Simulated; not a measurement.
# Lattice dynamics of GaN (model cell, started as NiAs type)

Wanted: phonon frequencies of GaN (model cell, started as NiAs type) and what follows from them.

Method: DFT PBEsol, scalar-relativistic, plane waves, PAW; PAW set soft_1.

This is a report of a sequence of runs, with most program output left out.

The structure was built from a prototype and need not be the compound's stable phase.

### Step 1. Starting point

The structure is hexagonal, space group P6_3/mmc (No. 194). Conventional cell: a = 2.853 Å, b = 2.853 Å, c = 4.565 Å, α = 90.00°, β = 90.00°, γ = 120.00°. Ga has 6 N at 2.00 Å nearest. N has 6 Ga at 2.00 Å nearest. Farther neighbours and most contacts between anions are not listed.

### Step 2. Coarse relaxation

A rough relaxation comes first, because large forces or stress need no tight tolerances yet.

input.yaml

```yaml
crystal:
  lattice:
    - [2.85332, 0.0, 0.0]
    - [-1.42666, 2.47105, 0.0]
    - [0.0, 0.0, 4.56531]
  atoms:
    - { symbol: Ga, position: [0.0, 0.0, 0.0] }
    - { symbol: Ga, position: [0.0, 0.0, 0.5] }
    - { symbol: "N", position: [0.333333, 0.666667, 0.25] }
    - { symbol: "N", position: [0.666667, 0.333333, 0.75] }
kpoints:
  mp_grid: { grid: [9, 9, 4] }
hamiltonian:
  xc: pbesol
  pseudopotentials: { kind: paw, paw: { folder: soft_1 }, xc_functional: pbe }
scf:
  occupations: { method: gaussian, width: 0.1 }
output:
  forces: true
  stress: true
  eigenvalues: true
relax:
  adjacent_minimum: "off"
  f_tol: 0.05
  max_steps: 80
  cell: { stress_tol: 0.5 }
```

Started as:

```sh
$ dft run input.yaml --threads 4 --pin off --max-ram 10240MiB --backend cpu --events-out ev --progress --plain --runs-dir out
```

Elapsed: 3.6 s, on 4 threads of AMD EPYC 7R13 (Zen 3), shared host; peak memory 0.4 GiB; 12 s of CPU time.

The steps of the relaxation:

```csv
step,energy less that of the first step (eV),largest force component (eV/Å),pressure (GPa),volume (Å³)
1,0.0000,0.0000,62.47,32.19
2,-0.8686,0.0000,29.82,34.69
3,-1.1871,0.0000,5.73,37.47
4,-1.2051,0.0000,0.97,38.13
5,-1.2052,0.0000,-0.06,38.30
6*,-1.2400,0.0000,1.12,38.30
7,-1.2405,0.0000,0.06,38.47
8*,-1.2408,0.0000,0.06,38.47
```

Relaxation steps marked * repeat the geometry before them on a plane-wave basis chosen anew for their cell, so energy and pressure can jump there.

Forces are held to the 24 operations that the run works with; a distortion that breaks them can't arise in this run.

```csv
"conventional cell, symmetrised",before,after,change
a (Å),2.853,2.969,+4.0 %
b (Å),2.853,2.969,+4.0 %
c (Å),4.565,5.041,+10.4 %
volume (Å³/atom),8.05,9.62,+19.5 %
```

The relaxed structure:

```xyz
4
Lattice="2.9686 0.0000 0.0000 -1.4843 2.5709 0.0000 0.0000 0.0000 5.0408" Properties=species:S:1:pos:R:3 pbc="T T T"
Ga    0.0000    0.0000    0.0000
Ga    0.0000    0.0000    2.5204
N     0.0000    1.7139    1.2602
N     1.4843    0.8570    3.7806
```

A gap read on the k-mesh alone can miss the band edges.

This step gave:

```
pressure           : 0.06227 GPa
gap on the k-mesh  : 1.220 eV
volume per atom    : 9.618 Å³
direct gap on mesh : 1.727 eV
```

In this step the volume went from 8.05 to 9.62 Å³/atom.

### Step 3. Relaxation

Harmonic phonons are second derivatives at a point where the forces vanish, and they are wanted at zero stress, so atoms and cell are relaxed first.

input.yaml, the sections that differ from step 2:

```yaml
crystal:
  lattice:
    - [2.9686156845, 0.0, 0.0]
    - [-1.4843078422, 2.5708965968, 0.0]
    - [0.0, 0.0, 5.0408334087]
  atoms:
    - { symbol: Ga, position: [0.0, 0.0, 0.0] }
    - { symbol: Ga, position: [0.0, 0.0, 0.5] }
    - { symbol: "N", position: [0.3333333333, 0.6666666667, 0.25] }
    - { symbol: "N", position: [0.6666666667, 0.3333333333, 0.75] }
kpoints:
  mp_grid: { grid: [9, 9, 6] }
scf:
  occupations: { method: gaussian, width: 0.02 }
relax:
  adjacent_minimum: "off"
  f_tol: 0.005
  max_steps: 80
  cell: { stress_tol: 0.05 }
# hamiltonian, output: as in step 2
```

The job ended after 2.4 s (4 threads; peak memory 0.41 GiB).

Little changed from the start: no atom moved by 0.005 Å and no cell edge by 0.1 %.

Numbers from this step:

```yaml
pressure: 0.008817 GPa
gap_on_the_k_mesh: 1.219 eV
volume_per_atom: 9.621 Å³
direct_gap_on_mesh: 1.725 eV
```

In this step the volume went from 9.62 to 9.62 Å³/atom.

### Step 4. Relaxing to small forces for the phonons, k-mesh 9×9×6

Phonons need a cell at rest on their own settings, so the relaxation is repeated with tight tolerances on forces and stress, using the mesh and the filling of the phonon run that follows.

input.yaml, the sections that differ from step 3:

```yaml
crystal:
  lattice:
    - [2.9690292424, 0.0, 0.0]
    - [-1.4845146212, 2.5712547485, 0.0]
    - [0.0, 0.0, 5.0408918401]
  atoms:
    - { symbol: Ga, position: [0.0, 0.0, 0.0] }
    - { symbol: Ga, position: [0.0, 0.0, 0.5] }
    - { symbol: "N", position: [0.3333333333, 0.6666666667, 0.25] }
    - { symbol: "N", position: [0.6666666667, 0.3333333333, 0.75] }
scf:
  occupations: { method: fixed }
relax:
  adjacent_minimum: "off"
  f_tol: 0.001
  max_steps: 60
  cell: { stress_tol: 0.01 }
# kpoints, hamiltonian, output: as in step 3
```

Elapsed: 1.7 s, on 4 threads; peak memory 0.41 GiB.

Little changed from the start: no atom moved by 0.005 Å and no cell edge by 0.1 %.

Numbers from this step:

```yaml
pressure: 0.003928 GPa
gap_on_the_k_mesh: 1.218 eV
direct_gap_on_mesh: 1.724 eV
```

The forces vanish by symmetry and the pressure is 0.004 GPa, within the tolerances set. The cell now holds 9.62 Å³/atom.

### Step 5. A first phonon run

The phonons are first tried on the mesh that the gap suggested.

input.yaml, the sections that differ from step 4:

```yaml
crystal:
  lattice:
    - [2.9690130579, 0.0, 0.0]
    - [-1.4845065289, 2.5712407323, 0.0]
    - [0.0, 0.0, 5.0410373536]
  atoms:
    - { symbol: Ga, position: [0.0, 0.0, 0.0] }
    - { symbol: Ga, position: [0.0, 0.0, 0.5] }
    - { symbol: "N", position: [0.3333333333, 0.6666666667, 0.25] }
    - { symbol: "N", position: [0.6666666667, 0.3333333333, 0.75] }
output:
  eigenvalues: true
phonons:
  method: dfpt
  dielectric: true
  rigid_motions: translations
  raman: true
# kpoints, hamiltonian, scf: as in step 4
# relax: removed
```

Elapsed: 5 min, on 4 threads; peak memory 2.6 GiB; 18 min of CPU time.

This step gave:

```yaml
sum_rule_residual_before_enforcement: 4.27e-5 eV/Å²
miss_of_the_charge_sum_rule: 0.002012 e
estimated_error_of_the_dielectric_tensor: 0.02751
estimated_error_of_the_born_charges: 0.01453 e
point_group: 6/mmm
highest_optical_mode_at_the_zone_centre_no_lo_to_term: 597.8 cm⁻¹
lowest_optical_zone_centre_mode: -19.78 cm⁻¹
mean_high_frequency_dielectric_constant: 8.910
largest_born_charge_third_of_the_trace: 3.537 e
top_of_the_zone_centre_spectrum_with_the_field: 629.5 cm⁻¹
```

The highest optical mode at Γ without the field comes at 597.8 cm⁻¹, but the log warns of the mesh: “the force constants stand on the 9×9×6 k-mesh, whose period is 11.20 times the interband length at k = (0.0000, 0.0000, 0.0000), direct gap 1.724 eV, under 14: take them and everything formed from them as unconverged”.

### Step 6. Relaxing to small forces for the phonons, k-mesh 12×12×8

The k mesh is raised to 12×12×8 since a zone-centre run on the first mesh warned that it was too coarse for the force constants, and the cell is relaxed again on it.

input.yaml, the sections that differ from step 5:

```yaml
kpoints:
  mp_grid: { grid: [12, 12, 8] }
output:
  forces: true
  stress: true
  eigenvalues: true
relax:
  adjacent_minimum: "off"
  f_tol: 0.001
  max_steps: 60
  cell: { stress_tol: 0.01 }
# crystal, hamiltonian, scf: as in step 5
# phonons: removed
```

It took 2.6 s on 4 threads; peak memory 0.45 GiB.

Little changed from the start: no atom moved by 0.005 Å and no cell edge by 0.1 %.

Numbers from this step:

* pressure: 0.007113 GPa
* gap on the k-mesh: 1.211 eV

The forces vanish by symmetry and the pressure is 0.007 GPa, within the tolerances set. The cell now holds 9.62 Å³/atom.

### Step 7. Modes at Γ

The zone centre comes first: it holds the modes that light can see, as far as symmetry allows. The response to a homogeneous field gives the Born charges and the dielectric tensor, and its change with displacement the Raman tensors.

input.yaml, the sections that differ from step 6:

```yaml
crystal:
  lattice:
    - [2.9690603486, 0.0, 0.0]
    - [-1.4845301743, 2.5712816873, 0.0]
    - [0.0, 0.0, 5.0411260807]
  atoms:
    - { symbol: Ga, position: [0.0, 0.0, 0.0] }
    - { symbol: Ga, position: [0.0, 0.0, 0.5] }
    - { symbol: "N", position: [0.3333333333, 0.6666666667, 0.25] }
    - { symbol: "N", position: [0.6666666667, 0.3333333333, 0.75] }
output:
  eigenvalues: true
phonons:
  method: dfpt
  dielectric: true
  rigid_motions: translations
  raman: true
# kpoints, hamiltonian, scf: as in step 6
# relax: removed
```

Elapsed: 4.1 min, on 4 threads; peak memory 2.7 GiB.

Numbers from this step:

```yaml
sum_rule_residual_before_enforcement: 2.88e-5 eV/Å²
miss_of_the_charge_sum_rule: 0.005100 e
estimated_error_of_the_dielectric_tensor: 0.02662
estimated_error_of_the_born_charges: 0.01554 e
highest_optical_mode_at_the_zone_centre_no_lo_to_term: 597.6 cm⁻¹
lowest_optical_zone_centre_mode: -19.72 cm⁻¹
mean_high_frequency_dielectric_constant: 8.913
```

Without the LO-TO term. Patterns of degenerate modes are one choice out of their space. The modes at Γ (shares of kinetic energy by element, %) (negative means imaginary):

```csv
mode,frequency (cm⁻¹),symmetry,Ga %,N %
1,-19.7,E2u,100,0
2,-19.7,E2u,100,0
3,0.0,acoustic,83,17
4,0.0,acoustic,83,17
5,0.0,acoustic,83,17
6,203.1,A2u,17,83
7,308.9,E1u,17,83
8,308.9,E1u,17,83
9,404.6,E2g,0,100
10,404.6,E2g,0,100
11,418.1,B2u,100,0
12,597.6,B1g,0,100
```

Displacements in mode 1 (-19.7 cm⁻¹), the largest set to 1:
```
Ga1 -0.48  1.00  0.00
Ga2  0.48 -1.00  0.00
N3   0.00  0.00  0.00
N4   0.00  0.00  0.00
```

Displacements in mode 11 (418.1 cm⁻¹), the largest set to 1:
```
Ga1  0.00  0.00  1.00
Ga2  0.00  0.00 -1.00
N3   0.00  0.00  0.00
N4   0.00  0.00  0.00
```

Optical modes at the zone centre, without and with the macroscopic field of the longitudinal modes; each column is sorted by frequency, so a row need not hold one and the same mode. Modes with and without the field, by row:

```csv
rank among optical modes,no field (cm⁻¹),"q along (1, 0, 0) (cm⁻¹)","q along (0, 0, 1) (cm⁻¹)"
1,-19.7,-19.7,-19.7
2,-19.7,-19.7,-19.7
3,203.1,203.1,308.9
4,308.9,308.9,308.9
5,308.9,404.6,404.6
6,404.6,404.6,404.6
7,404.6,418.1,418.1
8,418.1,597.6,597.6
9,597.6,629.5,602.5
```

Born charge (rows field, columns displacement) (e), principal values of the symmetric part by kind of site:

```csv
atom,atoms with these values,low,middle,high,mean
Ga1,2,3.45,3.45,3.71,3.54
N3,2,-3.71,-3.45,-3.45,-3.54
```

In full for N3:

```
-3.45  0.00  0.00
 0.00 -3.45  0.00
 0.00  0.00 -3.71
```

High-frequency dielectric tensor:

```
8.68 0.00 0.00
0.00 8.68 0.00
0.00 0.00 9.37
```

Transverse modes; imaginary modes are left out. Lines of the infrared spectrum (strongest = 100):

```csv
position (cm⁻¹),label,relative intensity
203,A2u,58
309,E1u,100
405,E2g,0.0
418,B2u,0.0
598,B1g,0.0
```

Activity x (w_L - w)^4 (n + 1)/w, 532 nm, 300 K; imaginary modes are left out; the tensors are static ones, while 532 nm light lies above the computed direct gap, where resonance would change the heights; modes without the macroscopic field alone. Lines of the Raman spectrum (strongest = 100):

```csv
position (cm⁻¹),label,relative intensity
203,A2u,0.0
309,E1u,0.0
405,E2g,100
418,B2u,0.0
598,B1g,0.0
```

Before it was imposed, the acoustic sum rule was missed by 2.9e-5 eV/Å² and the charge sum rule by 0.0051 e. Small misses are needed for a sound result but don't prove that mesh and cutoff are converged. Against the first mesh the highest mode moved by -0.1 cm⁻¹. The lowest optical mode is imaginary, 19.7i cm⁻¹, so the energy falls along it.

The log warns of the k mesh: “the force constants stand on the 12×12×8 k-mesh, whose period is 12.88 times the interband length at k = (0.0000, 0.0000, 0.0000), direct gap 1.724 eV, under 14: take them and everything formed from them as unconverged”.

### Step 8. The dispersion

Stability and thermal properties need the whole zone. Linear response on a 3×3×2 q mesh gives force constants as far as a supercell of that size would, and the tensors from the zone-centre run are typed in so that the long-range dipole term is interpolated apart.

input.yaml, the sections that differ from step 7:

```yaml
phonons:
  method: dfpt
  qmesh: [3, 3, 2]
  temperatures: { t_max: 1000, t_step: 50 }
  qpath:
    path:
      - [[0.0, 0.0, 0.0], [0.5, 0.0, 0.0], [0.33333333, 0.33333333, 0.0], [0.0, 0.0, 0.0], [0.0, 0.0, 0.5], [0.5, 0.0, 0.5], [0.33333333, 0.33333333, 0.5], [0.0, 0.0, 0.5]]
      - [[0.5, 0.0, 0.5], [0.5, 0.0, 0.0]]
      - [[0.33333333, 0.33333333, 0.5], [0.33333333, 0.33333333, 0.0]]
    npoints: 10
  non_analytic_term:
    high_frequency_dielectric_tensor: [[8.6835, 0.0, 0.0], [0.0, 8.6835, 0.0], [0.0, 0.0, 9.372]]
    born_effective_charges:
      - { species: Ga, tensor: [[3.4519, 0.0, 0.0], [0.0, 3.4519, 0.0], [0.0, 0.0, 3.7085]] }
      - { species: Ga, tensor: [[3.4519, 0.0, 0.0], [0.0, 3.4519, 0.0], [0.0, 0.0, 3.7085]] }
      - { species: "N", tensor: [[-3.4519, 0.0, 0.0], [0.0, -3.4519, 0.0], [0.0, 0.0, -3.7085]] }
      - { species: "N", tensor: [[-3.4519, 0.0, 0.0], [0.0, -3.4519, 0.0], [0.0, 0.0, -3.7085]] }
    source: "zone-centre run at this cell"
# crystal, kpoints, hamiltonian, scf, output: as in step 7
```

The job ended after 3 min (4 threads; peak memory 1.8 GiB; 11 min of CPU time).

Numbers from this step:

| Item | Value |
| --- | --- |
| sum-rule residual before enforcement | 2.97e-5 eV/Å² |
| lowest frequency on the path | -19.72 cm⁻¹ |
| highest frequency on the path or at a solved wavevector | 629.5 cm⁻¹ |
| lowest mode on the q mesh (acoustic modes at Γ apart) | -19.72 cm⁻¹ |

Frequencies (cm⁻¹) solved at each irreducible wavevector; negative means imaginary. Frequencies by wavevector, by row:

```csv
q in reciprocal lattice units,star,mode 1,mode 2,mode 3,mode 4,mode 10,mode 11,mode 12
0 0 0,1,-19.7,-19.7,0,0,404.6,418.1,597.6
0 0 -0.5,1,10.7,10.7,10.7,10.7,359,608.4,608.4
0 0.3333 0,6,48.7,103.2,123.2,174.5,518.3,554.5,619.6
0 0.3333 -0.5,6,115.3,115.3,210.7,210.7,415.3,596.5,596.5
0.3333 0.3333 0,2,57.7,174.6,174.6,240.9,567.4,571.7,571.7
0.3333 0.3333 -0.5,2,186.7,186.7,220.3,220.3,529.7,584.1,584.1
```

Interpolated from a 3×3×2 q mesh, rough between the solved points, with the LO-TO term (at Γ the limit along the path; where Γ stands inside the path, tables give the limit on arrival). Phonon branches along the path, in cm⁻¹:

```csv
point,branch 1,branch 2,branch 3,branch 4,branch 9,branch 10,branch 11,branch 12
Γ,-20,-20,0,0,405,418,598,630
halfway,30,83,109,143,439,509,554,622
M,55,121,128,202,451,491,601,615
halfway,56,139,172,196,432,519,586,605
K,58,175,175,241,455,567,572,572
halfway,40,96,134,156,444,530,539,616
Γ,-20,-20,0,0,405,418,598,630
halfway,-15,-15,12,12,392,392,604,605
A,11,11,11,11,359,359,608,608
halfway,94,94,179,179,395,395,589,589
L,134,134,216,216,438,438,611,611
halfway,160,160,217,217,484,484,601,601
H,187,187,220,220,530,530,584,584
halfway,115,115,192,192,422,422,588,588
A,11,11,11,11,359,359,608,608
jump to L,134,134,216,216,438,438,611,611
halfway,126,131,132,218,408,478,602,618
M,55,121,128,202,451,491,601,615
jump to H,187,187,220,220,530,530,584,584
halfway,129,181,181,241,481,560,580,580
K,58,175,175,241,455,567,572,572
```

[end of part 1 of 2]

[Logs are printed without paths, hosts, clocks, repeated set-up lines and the standing remarks that a program may print on its own settings, such as how far it seeks lower states.]

[Hosts, paths, dates, database ids (printed as entryN), source tags and the programs' standing remarks are cut or masked in the printed files.]
